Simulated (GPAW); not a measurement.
Records of electronic-structure calculations.

```cif
data_pd4c
_symmetry_space_group_name_H-M 'P 1'
_symmetry_Int_Tables_number 1
_cell_length_a 2.7506
_cell_length_b 2.7506
_cell_length_c 26.1870
_cell_angle_alpha 90.000
_cell_angle_beta 90.000
_cell_angle_gamma 60.000
_cell_volume 171.59
loop_
_atom_site_label
_atom_site_type_symbol
_atom_site_fract_x
_atom_site_fract_y
_atom_site_fract_z
_atom_site_occupancy
Pd1 Pd 0.00000 0.00000 0.34368 1
Pd2 Pd 0.33333 0.33333 0.42945 1
Pd3 Pd 0.66667 0.66667 0.51818 1
Pd4 Pd 0.00000 0.00000 0.61075 1
C5 C 0.33333 0.33333 0.65537 1
_calc_subject 'C/Pd(111): work function by functional and basis'
_calc_method 'GPAW, PAW setups; slab in vacuum (and 2 further levels or steps)'
_calc_program 'GPAW 26.7.0'
_calc_settings_of_one_run 'mode pw, cutoff 500 eV, PBE, k mesh (13, 13), fermi-dirac smearing, smearing width 0.1 eV, nbands 160, dipole on, probe 6.8 Å'
_calc_cost '10 runs, 1.9 h in all on 1 thread of Arm Neoverse V1, shared host (the runs of this entry)'
_calc_notes 'The in-plane lattice was kept as typed, which isn’t the functional’s own and leaves some strain; spin-orbit coupling and temperature are left out.'
_calc_work_function_upper_and_lower_face '6.166 and 5.220 eV'
_calc_dipole_along_the_normal '-0.0343 e Å'
```

[Logs are printed without paths, hosts, clocks, repeated set-up lines and the standing remarks that a program may print on its own settings, such as how far it seeks lower states.]

[Hosts, paths, dates, database ids (printed as entryN), source tags and the programs' standing remarks are cut or masked in the printed files.]
